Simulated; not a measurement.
# Lattice dynamics of NaI (model cell, started as CsCl type), part 3 of 3

Task: relax NaI (model cell, started as CsCl type), then find its harmonic phonons.

DFT PBEsol, scalar-relativistic, plane waves, PAW; PAW set soft_1.

So far. Step 6 (Relaxing to small forces for the phonons, k-mesh …): The forces vanish by symmetry and the pressure is -0.002 GPa, within the tolerances set. The cell now holds 31.70 Å³/atom. Step 7 (Zone-centre response): Before it was imposed, the acoustic sum rule was missed by 5.2e-4 eV/Å² and the charge sum rule by 0.0014 e. Small misses are needed for a sound result but don't prove that mesh and cutoff are converged. The relaxed cell has a = 3.988 Å (conventional setting).

The structure was built from a prototype and need not be the compound's stable phase.

## 8. Response at finite wavevector

Stability and thermal properties need the whole zone. Linear response on a 4×4×4 q mesh gives force constants as far as a supercell of that size would, and the tensors from the zone-centre run are typed in so that the long-range dipole term is interpolated apart.

The input, input.yaml:

```yaml
crystal:
  lattice:
    - [3.987560272, 0.0, 0.0]
    - [0.0, 3.987560272, 0.0]
    - [0.0, 0.0, 3.987560272]
  atoms:
    - { symbol: Na, position: [0.0, 0.0, 0.0] }
    - { symbol: I, position: [0.5, 0.5, 0.5] }
kpoints:
  mp_grid: { grid: [12, 12, 12] }
hamiltonian:
  xc: pbesol
  pseudopotentials: { kind: paw, paw: { folder: soft_1 }, xc_functional: pbe }
scf:
  occupations: { method: fixed }
output:
  eigenvalues: true
phonons:
  method: dfpt
  qmesh: [4, 4, 4]
  temperatures: { t_max: 1000, t_step: 50 }
  qpath:
    path:
      - [[0.0, 0.0, 0.0], [0.0, 0.5, 0.0], [0.5, 0.5, 0.0], [0.0, 0.0, 0.0], [0.5, 0.5, 0.5], [0.0, 0.5, 0.0]]
      - [[0.5, 0.5, 0.5], [0.5, 0.5, 0.0]]
    npoints: 10
  non_analytic_term:
    high_frequency_dielectric_tensor: [[3.8371, 0.0, 0.0], [0.0, 3.8371, 0.0], [0.0, 0.0, 3.8371]]
    born_effective_charges:
      - { species: Na, tensor: [[1.3223, 0.0, 0.0], [0.0, 1.3223, 0.0], [0.0, 0.0, 1.3223]] }
      - { species: I, tensor: [[-1.3223, 0.0, 0.0], [0.0, -1.3223, 0.0], [0.0, 0.0, -1.3223]] }
    source: "zone-centre run at this cell"
```

Launch:

```sh
> dft run input.yaml --threads 4 --pin off --max-ram 10240MiB --backend cpu --events-out ev --progress --plain --runs-dir out
```

Numbers of over 12 decimals in the logs are rounded to 6 here.

Output:

```text
[...]
Crystal: 2 atoms, lattice volume = 63.405 Å³
Basis set: ecut = 420 eV, 1237 PW (Γ), exchange–correlation on 54×54×54 points (8 copies of the dense FFT grid, shifted against one another)
Bands: 17, of which v1, the nominal top of the filled ones, is band 13 counted from 1 (12 counted from 0)
Symmetry: 48 space group operations
k-points: 84 of 1728
[...]
SCF iter   1: F=—  HF=-8911.645208 eV  |F-HF|=—  |Δ(HF+E_count)|=         —  Δρ=6.16e-2  dr2=2.36e0  ethr=3.10e-3  ⟨swp⟩=5.0  Hψ=6686  notcnv=0  defer=139
[...]
SCF iter  10: F=-8910.506175 eV  HF=-8910.506175 eV  |F-HF|=1.82e-12  |Δ(HF+E_count)|=  1.38e-10  Δρ=5.77e-8  dr2=1.23e-12  ethr=1.00e-12  ⟨swp⟩=12.0  Hψ=9570  notcnv=0
SCF 1 converged in 10 iterations: F = -8910.506175 eV  dr2 = 1.23e-12
[...]
NSCF: frozen V_eff on 84 k-points
[...]
DFPT response loops at q = (0, 0, 0) (fractional): preconditioner auto → none (the input reference at scf.mixing.eps_inf says where Resta's filter doesn't serve); β = 0.50; Broyden in place of MSR1
[...]
SCF converged after 10 iterations
Free energy (F): -8910.506175 eV
[...]
Internal energy: -8910.506175 eV  (E = F + TS)
E sigma→0 (E₀):  -8910.506175 eV
Fermi energy:    4.584637 eV
[...]
--- Band table (eV; the first three rows and the last of 84) ---
  k-point 0: bands = [... 9 lower, -7.4416, 3.8779, 3.8779, 3.8779, 6.8517, 9.9997, 9.9997, 15.9532]
  k-point 1: bands = [... 9 lower, -7.4192, 3.5597, 3.8995, 3.8995, 7.0924, 10.0584, 10.2430, 15.3618]
  k-point 2: bands = [... 9 lower, -7.3567, 2.8826, 3.9599, 3.9599, 7.5657, 10.2334, 10.8848, 14.4774]
  k-point 83: bands = [... 9 lower, -6.4556, 2.3188, 2.3188, 2.3188, 8.6025, 8.6025, 8.6025, 11.2872]
--- Phonons (Γ-DFPT): 2 representative perturbations + reference (Σ response iterations 6) ---
  ASR residual: 9.678e-5 → 0.000e0 eV/Å²; symmetrization residual: 1.166e-6 eV/Å²
  ASR residual per site (eV/Å²): 8.65e-5 9.68e-5
  Γ frequencies (cm⁻¹): 0.00 0.00 0.00 53.18 53.18 53.18
--- Phonons (arbitrary-q DFPT): 10 irreducible q on the 4×4×4 mesh ---
  q = [0.0000, 0.0000, 0.0000] (star 1, of the zone-centre solve; hermiticity 1.15e-5, symmetrization 6.08e-10): -0.00 -0.00 0.00 53.18 53.18 53.18
  q = [0.0000, 0.0000, 0.2500] (star 6, 4 solved perturbations in 1848 linear systems a pass and spin channel, the states on 588 of 1728 k-point pairs; hermiticity 2.53e-6, symmetrization 1.51e-11): -18.70 -18.70 51.76 51.76 64.96 155.74
[...]
q = [0.0000, 0.2500, -0.5000] (star 12, 6 solved perturbations on 588 of 1728 k-point pairs; hermiticity 4.09e-6, symmetrization 3.07e-13): -41.34 47.45 55.69 71.38 84.06 120.77
[...]
sum rule: each row above includes the acoustic sum rule's correction from the zone centre's row sums; it moved no ω² by more than (1.01 cm⁻¹)²
  mesh force constants: q→R imaginary residual 2.22e-19; ASR residual 9.678e-5 → 0.000e0 eV/Å²; symmetrization residual 1.110e-15 eV/Å²
  interpolated dispersion: 63 rows × 6 modes
  density of states and harmonic sums: on the 16×16×16 q-mesh, interpolated from the force constants of a 4×4×4 supercell (with the dipole–dipole term of supplied tensors)
  largest difference from the sums on the solved wave vectors: F 5.80e-2 eV, S 6.96e-5 and C_V 1.22e-5 eV/K
  zero-point energy: 0.024078 eV/cell   skipped modes (ω ≤ 0): 111, of them read as no rigid motion or as one in doubt: 108 (6.145e-1 modes/cell left out, lowest -50.42 cm⁻¹)   left out of the sums: 1.03e-1 of the cell's modes: C_V's classical limit lies that fraction below 3 k_B per atom; for a crystal, a wire or a layer, F and S can be off by more, and a phonons.interpolated_qmesh denser along its periods is the remedy for the sampling
```

Elapsed: 4.3 min, on 4 threads of AMD EPYC 7R13 (Zen 3), shared host; peak memory 2.4 GiB; 17 min of CPU time.

Numbers from this step:

```yaml
sum_rule_residual_before_enforcement: 9.68e-5 eV/Å²
lowest_frequency_on_the_path: -50.42 cm⁻¹
highest_frequency_on_the_path_or_at_a_solved_wavevector: 165.8 cm⁻¹
lowest_mode_on_the_q_mesh_acoustic_modes_at_gamma_apart: -50.42 cm⁻¹
```

Frequencies (cm⁻¹) solved at each irreducible wavevector; negative means imaginary. Frequencies by wavevector, by row:

```csv
q in reciprocal lattice units,star,mode 1,mode 2,mode 3,mode 4,mode 5,mode 6
0 0 0,1,0,0,0,53.2,53.2,53.2
0 0 0.25,6,-18.7,-18.7,51.8,51.8,65,155.7
0 0 -0.5,3,-31.8,-31.8,52.5,52.5,87.4,165.8
0 0.25 0.25,12,-30.6,49.2,60.1,61.9,72.6,123.4
0 0.25 -0.5,12,-41.3,47.5,55.7,71.4,84.1,120.8
0 -0.5 -0.5,3,-50.4,42,77.4,77.4,87.6,87.6
0.25 0.25 0.25,8,55.8,55.8,56.3,74.2,74.2,101.5
0.25 0.25 -0.5,12,48.3,50.2,69.4,77.6,79.5,104
0.25 -0.5 -0.5,6,40.9,74,74,76.3,92.4,92.4
-0.5 -0.5 -0.5,1,68.5,68.5,68.5,98.8,98.8,98.8
```

Interpolated from a 4×4×4 q mesh, with the LO-TO term (at Γ the limit along the path; where Γ stands inside the path, tables give the limit on arrival). The phonon branches at the labelled points (cm⁻¹):

```csv
point,branch 1,branch 2,branch 3,branch 4,branch 5,branch 6
Γ,0,0,0,53,53,145
halfway,-19,-19,52,52,65,156
X,-32,-32,52,52,87,166
halfway,-41,47,56,71,84,121
M,-50,42,77,77,88,88
halfway,-31,49,60,62,73,123
Γ,0,0,0,53,53,145
halfway,56,56,56,74,74,102
R,68,68,68,99,99,99
halfway,48,50,69,78,80,104
X,-32,-32,52,52,87,166
jump to R,68,68,68,99,99,99
halfway,41,74,74,76,92,92
M,-50,42,77,77,88,88
```

The phonon branches as a text plot (rows in cm⁻¹):

```
    161 |    *****                                      **
    152 |  **                                          *
    143 |**       *            ******
    134 |          *          *      **               *
    125 |                    *
    116 |                  **          *             *
    107 |           *                               *
     98 |            *   **             *   ********      ***
     89 |      *****  ***                ****    **    *** * ****
     80 |     *     *******              **        ****     *****
     71 |    *      ***  *******       **   ******* **    ****
     62 |   *     ***        *  *   ***  ***     *** **    *  *
     53 |***********         *******   **          **  ***  *  *
     44 |  *       **********  *     ***            *        *  *
     35 |                      *     **              *
     26 | *       *             *   *                 *
     17 |*                       * *
      8 |
     -1 |*                       **
    -10 | **                    *
    -19 |   **                 *                       *
    -28 |     ****           **                         **    *
    -37 |         **       **                                  *
    -46 |           *******                                     *
         Γ      X      M          Γ            R        X|R     M
```

The phonon density of states has structure finer than the step of the table below, so its rows give means over 10 cm⁻¹, whole bins alone (the curve runs from -51 to 167 cm⁻¹). Peaks (cm⁻¹: height): 53.0: 0.115, 77.0: 0.130, 83.0: 0.0818, 95.0: 0.0547.

Tetrahedra on a 16×16×16 mesh, mean over bins of 2 cm-1. Interpolated from a 4×4×4 q mesh. Table of phonon density of states by wavenumber; means over each step:

```csv
wavenumber (cm⁻¹),phonon density of states (1/cm⁻¹/cell)
-40,0.0113
-30,0.0185
-20,0.0135
-10,0.0102
0,0.00968
10,0.00956
20,0.0120
30,0.0163
40,0.0233
50,0.0741
60,0.0844
70,0.103
80,0.0858
90,0.0404
100,0.0246
110,0.0136
120,0.0121
130,0.0117
140,0.0126
150,0.00820
160,0.00310
```

The partial phonon density of states has structure finer than the step of the table below, so its rows give means over 10 cm⁻¹, whole bins alone (the curve runs from -60 to 180 cm⁻¹). Peaks (cm⁻¹: height): I -25.2: 0.0225, 76.1: 0.0752; Na 53.4: 0.0669, 67.1: 0.0589, 92.8: 0.0449.

Phonopy on the run's constants, 15x15x15 mesh, Gaussian sigma 2.0 cm-1. Interpolated from a 4×4×4 q mesh. Table of partial phonon density of states by wavenumber; means over each step; values in 1/cm⁻¹/cell:

```csv
wavenumber (cm⁻¹),I,Na
-50,0.00314,0
-40,0.0123,1.6e-5
-30,0.0202,9.5e-5
-20,0.0163,2.7e-4
-10,0.00741,3.4e-4
0,0.00262,1.4e-4
10,0.00707,3.1e-4
20,0.0137,5.2e-4
30,0.0175,6.7e-4
40,0.0189,0.00394
50,0.0272,0.0476
60,0.0347,0.0479
70,0.0582,0.0450
80,0.0505,0.0344
90,0.00638,0.0373
100,7.7e-4,0.0247
110,6.8e-4,0.0125
120,5.9e-4,0.0101
130,6.7e-4,0.0120
140,7.8e-4,0.0103
150,4.1e-4,0.00807
160,6.1e-5,0.00371
170,2.0e-7,2.1e-4
```

Second derivatives of the energy by pair, one row for each kind of neighbour of each atom listed. Each entry sums the pair over the periodic images of the supercell that the q mesh stands for, and in a polar crystal it holds the long-range dipole part too. Force constants by pair, by row:

```csv
atom,neighbour,distance (Å),third of the trace (eV/Å²),along the pair's line (eV/Å²)
Na1,itself,0,0.6325,–
Na1,I,3.453,-0.0629,-0.0183
Na1,Na,3.988,0.007,-0.1959
Na1,Na,5.639,4.00e-4,-0.0721
Na1,I,6.613,0.0041,0.0491
Na1,Na,6.907,-0.031,-0.0856
I2,itself,0,1.411,–
I2,Na,3.453,-0.0629,-0.0183
I2,I,3.988,-0.1502,-0.8386
I2,I,5.639,0.0034,-0.0394
I2,Na,6.613,0.0041,0.0491
I2,I,6.907,-0.0016,-0.0208
```

Symmetry leaves 10 wavevectors to solve. The lowest mode among them, the acoustic zeros apart, lies at q = (0, -0.5, -0.5) and is imaginary, 50.4i cm⁻¹, so the energy falls along it.

## 9. What came out

```yaml
space_group_after_relaxation_within_0p01_a: Pm-3m
volume_per_atom: 31.7 Å³
gap_on_the_k_mesh: 2.27 eV
highest_optical_mode_at_the_zone_centre_no_lo_to_term: 53.2 cm⁻¹
top_of_the_zone_centre_spectrum_with_the_field: 145 cm⁻¹
lowest_optical_zone_centre_mode: 53.2 cm⁻¹
mean_high_frequency_dielectric_constant: 3.84
mean_static_dielectric_constant: 28.5
largest_born_charge_third_of_the_trace: 1.32 e
lowest_mode_on_the_q_mesh_acoustic_modes_at_gamma_apart: -50.4 cm⁻¹
highest_frequency_on_the_path_or_at_a_solved_wavevector: 166 cm⁻¹
imaginary_modes_on_the_4x4x4_q_mesh: yes
```

Modes are clearly imaginary (beyond 10i cm⁻¹) at 5 of the 10 irreducible wavevectors, most at q = (0, -0.5, -0.5) (50.4i cm⁻¹), so this structure is not a minimum of the energy. Without the field, the optical modes at Γ form one degenerate level at 53 cm⁻¹. The highest mode in this list at Γ, 53.2 cm⁻¹, is mostly motion of Na (85 % of the kinetic energy). With the macroscopic field of the longitudinal modes the top of the zone-centre spectrum lies at 145 cm⁻¹, against 53 cm⁻¹ without it. Lattice motion raises the mean dielectric constant from 3.837 to 28.49. The strongest infrared line is at 53 cm⁻¹. No mode is Raman active to first order. Spin-orbit coupling is left out, which can matter for the heavy elements here. The PAW files were made for PBE and serve the other functionals too. The starting cell was built on a prototype and not taken from a measurement, so the phase need not exist. These are harmonic frequencies at zero temperature: anharmonic shifts, linewidths and thermal expansion are left out.

[Logs are printed without paths, hosts, clocks, repeated set-up lines and the standing remarks that a program may print on its own settings, such as how far it seeks lower states.]

[Hosts, paths, dates, database ids (printed as entryN), source tags and the programs' standing remarks are cut or masked in the printed files.]
